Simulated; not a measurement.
# TaN/SiC/TaC: predicting the conductance of a thicker barrier

How it was computed: unnamed code, plane waves with PAW datasets, PBE. Interfaces are relaxed in a short slab (with D3(BJ) where the barrier is layered), set between ideal electrode layers that go on as semi-infinite leads, and the zero-bias conductance G at 300 K comes from T(E) on a typed mesh. The error is the largest of the program's estimates from energy step, mesh, the leads' potential steps and neutrality; its separate bound for narrow resonances between the energies solved isn't counted and can be far larger. The lower electrode is TaN (rock salt 111), the upper TaC (rock salt 111) and the barrier SiC (wurtzite 0001), on a net of side 3.108 Å; d is the distance between the electrodes' last planes.

Runs in hand:

```
planes in the barrier  d (Å)  G (S/m²)  error (%)  lead step (meV)
                    4   7.15   5.39e13         18               13
                    8  12.22   6.25e12         19               13
                   12  17.29   4.37e11         76               75
```

Task: A further run has 16 planes, d = 22.35 Å. Fit G ∝ exp(−βd) to the rows shown and predict its conductance.

Working: Take y = ln G: 31.62, 29.46 and 26.80. The means are d = 12.22 Å and y = 29.29; Σ(Δd Δy) = −24.41 and Σ(Δd)² = 51.41, so the slope is −0.475 Å⁻¹ (β = 0.475 Å⁻¹). At d = 22.35 Å, y = 29.29 − 0.475 × 10.13 = 24.49, or G = 4.30e10 S/m².

What the calculation gave: The run gave 2.47e10 S/m², with an error estimate of 19 % and a lead step of 13 meV. The prediction is 1.74 times that, too high by 74 %. That lies within the runs' own error estimates, carried through the fit.

Caveats: The interfaces are ideal, one cell wide, strained to a common net and relaxed from one registry with their symmetry kept. PBE's gaps are too small, so true decay constants are likely larger where the Fermi level lies deep in a gap. No spin-orbit coupling, phonons, disorder or image charges enter. The rows shown are chosen by tests on error estimates (under 100 to 120 %), lead steps (under 150 meV, though the program warns over 25), intact interfaces and, for fits, a steady trend in the rows shown; the data set holds 414 series of this kind, and not all pass.

Measured cost of this study's runs, whether or not they are used above (PBE, cutoff 420 eV), all on 4 threads of Intel Xeon Platinum 8259CL at 2.50GHz (Skylake/Cascade Lake), shared host:

| run | formula | atoms | k-mesh | wall time |
| --- | --- | --- | --- | --- |
| cell relaxation | TaN | 6 | 12×12×4 | 11 s |
| cell relaxation | TaC | 6 | 12×12×4 | 8.6 s |
| relaxation of atoms | Ta2Si2C3N | 16 | 8×8×1 | 33 s |
| SCF and transmission | Ta15Si2C10N7 | 34 | 12×12×1 | 4 min |
| SCF and transmission | Ta15Si4C12N7 | 38 | 12×12×1 | 4.8 min |
| SCF and transmission | Ta15Si6C14N7 | 42 | 12×12×1 | 5.5 min |
| SCF and transmission | Ta15Si8C16N7 | 46 | 12×12×1 | 6.6 min |

[Logs are printed without paths, hosts, clocks, repeated set-up lines and the standing remarks that a program may print on its own settings, such as how far it seeks lower states.]
